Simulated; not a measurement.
# What Te2As (built on the sites of a database entry of BiO2) distorts into, part 2 of 3

Aim: this structure of Te2As (built on the sites of a database entry of BiO2) is to be tested for unstable modes, and one is followed downhill.

DFT LDA, scalar-relativistic, plane waves, PAW.

So far, highest frequency on the path or at a solved wavevector (cm⁻¹): step 2 (the dispersion) 108. Also lowest frequency on the path (cm⁻¹): step 2 -72.5.

The structure was built from a prototype and need not be the compound's stable phase.

### 6. Relaxation from the frozen mode

Starting from the lowest point found, all atoms and the cell are let go, so that strain and other modes of the same symmetry can join in.

input.yaml

```yaml
crystal:
  lattice:
    - [0.0, -3.4682328996, -3.4682328996]
    - [0.0, 3.4682328996, -3.4682328996]
    - [6.9364657992, 0.0, 0.0]
  atoms:
    - { symbol: As, position: [0.5864993813, 0.5864993813, 0.5] }
    - { symbol: As, position: [-0.0864993813, -0.0864993813, 0.0] }
    - { symbol: Te, position: [0.0147349798, 0.4852650202, 0.25] }
    - { symbol: Te, position: [0.4852650202, 0.0147349798, 0.75] }
    - { symbol: Te, position: [0.0147349798, 0.4852650202, 0.75] }
    - { symbol: Te, position: [0.4852650202, 0.0147349798, 0.25] }
kpoints:
  mp_grid: { grid: [6, 6, 4] }
hamiltonian:
  xc: lda
scf:
  occupations: { method: methfessel_paxton, width: 0.15 }
output:
  forces: true
  stress: true
  eigenvalues: true
relax:
  adjacent_minimum: "off"
  f_tol: 0.002
  max_steps: 120
  cell: { stress_tol: 0.03 }
```

Command:

```bash
$ dft run input.yaml --threads 8 --pin off --max-ram 14336MiB --backend cpu --events-out ev --progress --plain --runs-dir out
```

Numbers of over 12 decimals in the logs are rounded to 6 here.

Output:

```text
[...]
Crystal: 6 atoms, lattice volume = 166.872 Å³
Basis set: ecut = 420 eV, 3299 PW (Γ)
Bands: 57, of which v1, the nominal top of the filled ones, is band 47 counted from 1 (46 counted from 0)
Symmetry: 8 space group operations
[...]
k-points: 39 of 144
[...]
SCF iter   1: F=—  HF=-36854.331214 eV  |F-HF|=—  |Δ(HF+E_count)|=         —  Δρ=4.88e-3  dr2=2.81e-2  ethr=1.77e-3  ⟨swp⟩=8.1  Hψ=9041  notcnv=0
[...]
SCF iter   7: F=-36854.316592 eV  HF=-36854.316592 eV  |F-HF|=4.58e-10  |Δ(HF+E_count)|=   2.87e-8  S|Δr|=    0.00e0  Δρ=7.09e-7  dr2=8.46e-10  ethr=7.03e-11  ⟨swp⟩=2.3  Hψ=7382  notcnv=0
SCF 1 converged in 7 iterations: F = -36854.316592 eV  dr2 = 8.46e-10
[...]
relax step   1: F+E_penalty+E_count = -36854.31659168 eV  Δ(F+E_penalty+E_count) = +0.000e0 eV  max|allowed force component| = 1.429e-1 eV/Å  Δτ_max = 0.0000 Å  P = +1.764 GPa  Ω = 166.872 Å³  (7 SCF iters, dr2 threshold 1.00e-7 eV, accepted)
Crystal: 6 atoms, lattice volume = 174.271 Å³
Basis set: ecut = 420 eV, 3433 PW (Γ)
[...]
iter 1 solved again at ethr=1.19e-5 eV; its pass at ethr=3.10e-3 eV (dr2=1.12e-2 eV) is discarded
[...]
SCF iter   5: F=-36854.400334 eV  HF=-36854.400334 eV  |F-HF|=1.64e-7  |Δ(HF+E_count)|=   9.55e-7  S|Δr|=    0.00e0  Δρ=1.07e-5  dr2=1.87e-7  ethr=6.38e-10  ⟨swp⟩=8.4  Hψ=10520  notcnv=0
SCF 2 converged in 5 iterations: F = -36854.400334 eV  dr2 = 1.87e-7
relax step   2: F+E_penalty+E_count = -36854.40033410 eV  Δ(F+E_penalty+E_count) = -8.374e-2 eV  max|allowed force component| = 2.115e-1 eV/Å  Δτ_max = 0.0525 Å  P = -1.220 GPa  Ω = 174.271 Å³  energy of the carried Pulay correction = -1.813e-3 eV  (5 SCF iters, dr2 threshold 6.00e-7 eV, accepted)
Crystal: 6 atoms, lattice volume = 173.104 Å³
Basis set: ecut = 420 eV, 3417 PW (Γ)
[...]
SCF iter   5: F=-36854.498776 eV  HF=-36854.498776 eV  |F-HF|=9.36e-8  |Δ(HF+E_count)|=   1.37e-6  S|Δr|=    0.00e0  Δρ=1.02e-5  dr2=1.97e-7  ethr=6.38e-10  ⟨swp⟩=8.2  Hψ=11140  notcnv=0
SCF 3 converged in 5 iterations: F = -36854.498776 eV  dr2 = 1.97e-7
relax step   3: F+E_penalty+E_count = -36854.49877571 eV  Δ(F+E_penalty+E_count) = -9.844e-2 eV  max|allowed force component| = 2.197e-1 eV/Å  Δτ_max = 0.0391 Å  P = -0.855 GPa  Ω = 173.104 Å³  energy of the carried Pulay correction = -1.532e-3 eV  (5 SCF iters, dr2 threshold 6.00e-7 eV, accepted)
[... from here on, the SCF cycles and remarks between the steps are left out ...]
relax step   4: F+E_penalty+E_count = -36854.59643645 eV  Δ(F+E_penalty+E_count) = -9.766e-2 eV  max|allowed force component| = 2.731e-1 eV/Å  Δτ_max = 0.0586 Å  P = -0.735 GPa  Ω = 173.451 Å³  energy of the carried Pulay correction = -1.616e-3 eV  (5 SCF iters, dr2 threshold 6.00e-7 eV, accepted)
relax step   5: F+E_penalty+E_count = -36854.73103392 eV  Δ(F+E_penalty+E_count) = -1.346e-1 eV  max|allowed force component| = 2.788e-1 eV/Å  Δτ_max = 0.1595 Å  P = +0.234 GPa  Ω = 172.520 Å³  energy of the carried Pulay correction = -1.391e-3 eV  (6 SCF iters, dr2 threshold 6.00e-7 eV, accepted)
relax step   6: F+E_penalty+E_count = -36854.79776592 eV  Δ(F+E_penalty+E_count) = -6.673e-2 eV  max|allowed force component| = 1.628e-1 eV/Å  Δτ_max = 0.2000 Å  P = -0.378 GPa  Ω = 173.046 Å³  energy of the carried Pulay correction = -1.518e-3 eV  (6 SCF iters, dr2 threshold 6.00e-7 eV, accepted)
relax step   7: F+E_penalty+E_count = -36854.72659582 eV  Δ(F+E_penalty+E_count) = +7.117e-2 eV  max|allowed force component| = 3.384e-1 eV/Å  Δτ_max = 0.1952 Å  P = +0.396 GPa  Ω = 172.809 Å³  energy of the carried Pulay correction = -1.461e-3 eV  (6 SCF iters, dr2 threshold 6.00e-7 eV, rejected (line search))
relax step   8: F+E_penalty+E_count = -36854.80644996 eV  Δ(F+E_penalty+E_count) = -8.684e-3 eV  max|allowed force component| = 2.178e-1 eV/Å  Δτ_max = 0.0389 Å  P = +0.471 GPa  Ω = 173.585 Å³  energy of the carried Pulay correction = -1.648e-3 eV  (9 SCF iters, accepted)
relax step   9: F+E_penalty+E_count = -36854.82350040 eV  Δ(F+E_penalty+E_count) = -1.705e-2 eV  max|allowed force component| = 1.301e-1 eV/Å  Δτ_max = 0.0779 Å  P = -0.067 GPa  Ω = 173.770 Å³  energy of the carried Pulay correction = -1.692e-3 eV  (5 SCF iters, dr2 threshold 6.00e-7 eV, accepted)
relax step  10: F+E_penalty+E_count = -36854.83117707 eV  Δ(F+E_penalty+E_count) = -7.677e-3 eV  max|allowed force component| = 1.381e-2 eV/Å  Δτ_max = 0.0639 Å  P = +0.082 GPa  Ω = 173.575 Å³  energy of the carried Pulay correction = -1.645e-3 eV  (5 SCF iters, dr2 threshold 6.00e-7 eV, accepted)
relax step  11: F+E_penalty+E_count = -36854.83168752 eV  Δ(F+E_penalty+E_count) = -5.104e-4 eV  max|allowed force component| = 1.224e-2 eV/Å  Δτ_max = 0.0059 Å  P = +0.054 GPa  Ω = 173.673 Å³  energy of the carried Pulay correction = -1.669e-3 eV  (4 SCF iters, dr2 threshold 1.93e-7 eV, accepted)
relax step  12: F+E_penalty+E_count = -36854.83170731 eV  Δ(F+E_penalty+E_count) = -1.979e-5 eV  max|allowed force component| = 1.350e-3 eV/Å  Δτ_max = 0.0011 Å  P = -0.010 GPa  Ω = 173.791 Å³  energy of the carried Pulay correction = -1.698e-3 eV  (4 SCF iters, dr2 threshold 2.37e-8 eV, accepted)
relax step  13: F+E_penalty+E_count = -36854.83595679 eV  Δ(F+E_penalty+E_count) = -4.249e-3 eV  max|allowed force component| = 1.338e-3 eV/Å  Δτ_max = 0.0000 Å  P = +0.015 GPa  Ω = 173.791 Å³  stress off target by 4.72e-2 GPa  SCF on the basis re-selected at this cell (its energy is not comparable with the rows above)  (7 SCF iters)
relax step  14: F+E_penalty+E_count = -36854.83595635 eV  Δ(F+E_penalty+E_count) = +4.403e-7 eV  max|allowed force component| = 6.571e-4 eV/Å  Δτ_max = 0.0015 Å  P = +0.001 GPa  Ω = 173.928 Å³  energy of the carried Pulay correction = -3.128e-5 eV  (4 SCF iters, dr2 threshold 5.56e-9 eV, accepted)
[...]
SCF iter   1: F=—  HF=-36854.835935 eV  |F-HF|=—  |Δ(HF+E_count)|=         —  Δρ=2.36e-6  dr2=4.30e-9  ethr=2.56e-7  ⟨swp⟩=3.2  Hψ=14208  notcnv=0
eigensolver tolerance schedule: the retry pair's looser diagonalisation over-reported the residual by 55903.97 of it (diagonalisation noise at an unbounded share of the residual, at the tolerance the schedule requests for it); recorded, not acted on — ethr = c·dr2/N_el stays at c = 1.0e-1
SCF iter   2: F=—  HF=-36854.835982 eV  |F-HF|=—  |Δ(HF+E_count)|=   4.73e-5  S|Δr|=    0.00e0  Δρ=1.59e-6  dr2=7.46e-9  ethr=4.58e-12  ⟨swp⟩=4.1  Hψ=6149  notcnv=0
[...]
SCF iter   5: F=-36854.835982 eV  HF=-36854.835982 eV  |F-HF|=0.00e0  |Δ(HF+E_count)|=  2.91e-11  S|Δr|=    0.00e0  Δρ=3.28e-8  dr2=3.23e-12  ethr=1.00e-12  ⟨swp⟩=8.8  Hψ=10751  notcnv=0
SCF 15 converged in 5 iterations: F = -36854.835982 eV  dr2 = 3.23e-12
relax step  15: F+E_penalty+E_count = -36854.83598219 eV  Δ(F+E_penalty+E_count) = -2.584e-5 eV  max|allowed force component| = 6.576e-4 eV/Å  Δτ_max = 0.0000 Å  P = +0.001 GPa  Ω = 173.928 Å³  stress off target by 5.24e-3 GPa  SCF on the basis re-selected at this cell (its energy is not comparable with the rows above)  (5 SCF iters)
[...]
SCF converged after 5 iterations
[...]
Free energy (F): -36854.835982 eV
[...]
Internal energy: -36854.841527 eV  (E = F + TS)
E sigma→0 (E₀):  -36854.837368 eV
Entropy (-TS):   0.005545 eV (0.924 meV/atom)
Fermi energy:    9.290015 eV
Step filling:    the computed levels leave a gap of 0.0815 eV = 0.5 smearing widths at the electron count; against every level under it full and every level over it empty, smearing changes F+E_penalty+E_count by +2.975 meV and its σ→0 estimate by +1.589 meV
[...]
--- Forces (eV/Å), atoms counted from 1 ---
  atom   1  As    -0.00000000    -0.00000000    -0.00047542
  atom   2  As     0.00000000     0.00000000     0.00047542
  atom   3  Te     0.00000000    -0.00065755    -0.00000000
  atom   4  Te     0.00000000     0.00065755    -0.00000000
  atom   5  Te    -0.00000000    -0.00065755     0.00000000
  atom   6  Te    -0.00000000     0.00065755     0.00000000
  max |Σ_I F_I| component: 5.42e-20 eV/Å
--- Stress (GPa, compression-positive) ---
       -0.001046       0.000000       0.000000
        0.000000      -0.000783      -0.000000
        0.000000      -0.000000       0.005239
  P = ⅓ Tr σ = 0.0011 GPa (0.011 kbar)
--- Band table (eV; the first three rows and the last of 39) ---
  k-point 0: bands = [... 43 lower, 6.5674, 7.5579, 7.9923, 9.6657, 10.0658, 10.7708, 10.8470, 11.0038, ... 6 higher]
  k-point 1: bands = [... 43 lower, 7.1417, 7.8210, 7.9337, 9.1002, 9.4904, 10.4272, 10.5401, 11.4821, ... 6 higher]
  k-point 2: bands = [... 43 lower, 7.2063, 7.9549, 7.9549, 8.9538, 8.9538, 10.0568, 10.0568, 11.9345, ... 6 higher]
  k-point 38: bands = [... 43 lower, 7.7236, 9.0048, 9.0048, 9.6561, 9.6561, 11.1531, 11.1531, 12.5683, ... 6 higher]
--- Relaxed structure (13 steps of the walk, 12 accepted, 2 SCFs on fresh bases) ---
  F+E_penalty+E_count = -36854.83598219 eV   max|allowed force component| = 6.576e-4 eV/Å   (the final SCF, on the basis selected at the relaxed cell)
  cell:  # Å, volume = 173.9275 Å³
    - [0.0, -3.841725, -3.010668]
    - [0.0, 3.841725, -3.010668]
    - [7.518811, 0.0, 0.0]
  atoms:
    - { symbol: As, position: [0.664898, 0.664898, 0.500000] }
    - { symbol: As, position: [-0.164898, -0.164898, 0] }
    - { symbol: Te, position: [0.010878, 0.489122, 0.250000] }
    - { symbol: Te, position: [0.489122, 0.010878, 0.750000] }
    - { symbol: Te, position: [0.010878, 0.489122, 0.750000] }
    - { symbol: Te, position: [0.489122, 0.010878, 0.250000] }
```

Wall time 50 s (8 threads of Arm Neoverse V1, shared host); peak memory 0.83 GiB; 6.4 min of CPU time.

Relaxation path:

| step | energy less that of the first step (eV) | largest force component (eV/Å) | pressure (GPa) | volume (Å³) |
| --- | --- | --- | --- | --- |
| 1 | 0.0000 | 0.1429 | 1.76 | 166.87 |
| 2 | -0.0837 | 0.2115 | -1.22 | 174.27 |
| 3 | -0.1822 | 0.2197 | -0.86 | 173.10 |
| 4 | -0.2798 | 0.2731 | -0.74 | 173.45 |
| 5 | -0.4144 | 0.2788 | 0.23 | 172.52 |
| 6 | -0.4812 | 0.1628 | -0.38 | 173.05 |
| 7 | -0.4100 | 0.3384 | 0.40 | 172.81 |
| 8 | -0.4899 | 0.2178 | 0.47 | 173.59 |
| 9 | -0.5069 | 0.1301 | -0.07 | 173.77 |
| 10 | -0.5146 | 0.0138 | 0.08 | 173.58 |
| 11 | -0.5151 | 0.0122 | 0.05 | 173.67 |
| 12 | -0.5151 | 0.0014 | -0.01 | 173.79 |
| 13* | -0.5194 | 0.0013 | 0.01 | 173.79 |
| 14 | -0.5194 | 0.0007 | 0.00 | 173.93 |
| 15* | -0.5194 | 0.0007 | 0.00 | 173.93 |

Relaxation steps marked * repeat the geometry before them on a plane-wave basis chosen anew for their cell, so energy and pressure can jump there. Relaxation step 7 was tried and not accepted.

The run keeps the 8 symmetry operations that it works with, so distortions that break them were not tested.

| cell as run | before | after | change |
| --- | --- | --- | --- |
| a (Å) | 4.905 | 4.881 | -0.5 % |
| b (Å) | 4.905 | 4.881 | -0.5 % |
| c (Å) | 6.936 | 7.519 | +8.4 % |
| γ (°) | 90.00 | 103.83 | +15.4 % |
| volume (Å³/atom) | 27.81 | 28.99 | +4.2 % |

The atoms that moved most (Å, as changes of fractional coordinates times the final cell):

| atom | dx | dy | dz | length |
| --- | --- | --- | --- | --- |
| As1 | 0.000 | 0.000 | -0.472 | 0.472 |
| As2 | 0.000 | 0.000 | 0.472 | 0.472 |
| Te3 | 0.000 | 0.030 | 0.000 | 0.030 |
| Te6 | 0.000 | -0.030 | 0.000 | 0.030 |
| Te5 | 0.000 | 0.030 | 0.000 | 0.030 |
| Te4 | 0.000 | -0.030 | 0.000 | 0.030 |

The relaxed structure:

```cif
data_structure
_symmetry_space_group_name_H-M 'P 1'
_symmetry_Int_Tables_number 1
_cell_length_a 4.8809
_cell_length_b 4.8809
_cell_length_c 7.5188
_cell_angle_alpha 90.000
_cell_angle_beta 90.000
_cell_angle_gamma 103.830
_cell_volume 173.93
loop_
_atom_site_label
_atom_site_type_symbol
_atom_site_fract_x
_atom_site_fract_y
_atom_site_fract_z
_atom_site_occupancy
As1 As 0.66490 0.66490 0.50000 1
As2 As 0.83510 0.83510 0.00000 1
Te3 Te 0.01088 0.48912 0.25000 1
Te4 Te 0.48912 0.01088 0.75000 1
Te5 Te 0.01088 0.48912 0.75000 1
Te6 Te 0.48912 0.01088 0.25000 1
```

Numbers from this step:

- pressure: 0.001136 GPa
- volume per atom: 28.99 Å³

The distorted start has space group Cmcm; the relaxation ends in Cmcm.

### 7. The new phase in its own primitive cell

The relaxed structure is symmetrised, reduced to its primitive cell and relaxed tightly, as its phonons need.

input.yaml, the sections that differ from step 6:

```yaml
crystal:
  lattice:
    - [3.8417247198, -3.0106679785, 0.0]
    - [3.8417247198, 3.0106679785, 0.0]
    - [0.0, 0.0, 7.5188111586]
  atoms:
    - { symbol: As, position: [0.0851016513, 0.9148983487, 0.25] }
    - { symbol: As, position: [0.9148983487, 0.0851016513, 0.75] }
    - { symbol: Te, position: [0.2608775752, 0.2608775752, 0.0] }
    - { symbol: Te, position: [0.7391224248, 0.7391224248, 0.5] }
    - { symbol: Te, position: [0.2608775752, 0.2608775752, 0.5] }
    - { symbol: Te, position: [0.7391224248, 0.7391224248, 0.0] }
relax:
  adjacent_minimum: "off"
  f_tol: 0.001
  max_steps: 60
  cell: { stress_tol: 0.01 }
# kpoints, hamiltonian, scf, output: as in step 6
```

Output:

```text
[...]
Crystal: 6 atoms, lattice volume = 173.928 Å³
Basis set: ecut = 420 eV, 3359 PW (Γ)
Bands: 57, of which v1, the nominal top of the filled ones, is band 47 counted from 1 (46 counted from 0)
Symmetry: 8 space group operations
[...]
k-points: 39 of 144
[...]
- [3.8417247198, 3.0106679785, 0.0]
    - [0.0, 0.0, 7.5188111586]
  atoms:
    - { symbol: As, position: [0.085102, 0.9148983487, 0.250000] }
    - { symbol: As, position: [0.9148983487, 0.085102, 0.750000] }
    - { symbol: Te, position: [0.2608775752, 0.2608775752, 0.0] }
    - { symbol: Te, position: [0.7391224248, 0.7391224248, 0.500000] }
    - { symbol: Te, position: [0.2608775752, 0.2608775752, 0.500000] }
    - { symbol: Te, position: [0.7391224248, 0.7391224248, 0.0] }
[key lines of the parts left out:]
SCF converged after 6 iterations
Free energy (F): -36854.835982 eV
Fermi energy:    9.290015 eV
P = ⅓ Tr σ = 0.0011 GPa (0.011 kbar)
```

It took 6.5 s on 8 threads; peak memory 0.82 GiB.

Little changed from the start: no atom moved by 0.005 Å and no cell edge by 0.1 %.

This step gave:

* pressure: 0.001134 GPa

The largest force component left is 0.66 meV/Å and the pressure is 0.001 GPa, within the tolerances set. The cell now holds 28.99 Å³/atom.

(Continued in part 3 of 3.)

[Logs are printed without paths, hosts, clocks, repeated set-up lines and the standing remarks that a program may print on its own settings, such as how far it seeks lower states.]

[Hosts, paths, dates, database ids (printed as entryN), source tags and the programs' standing remarks are cut or masked in the printed files.]
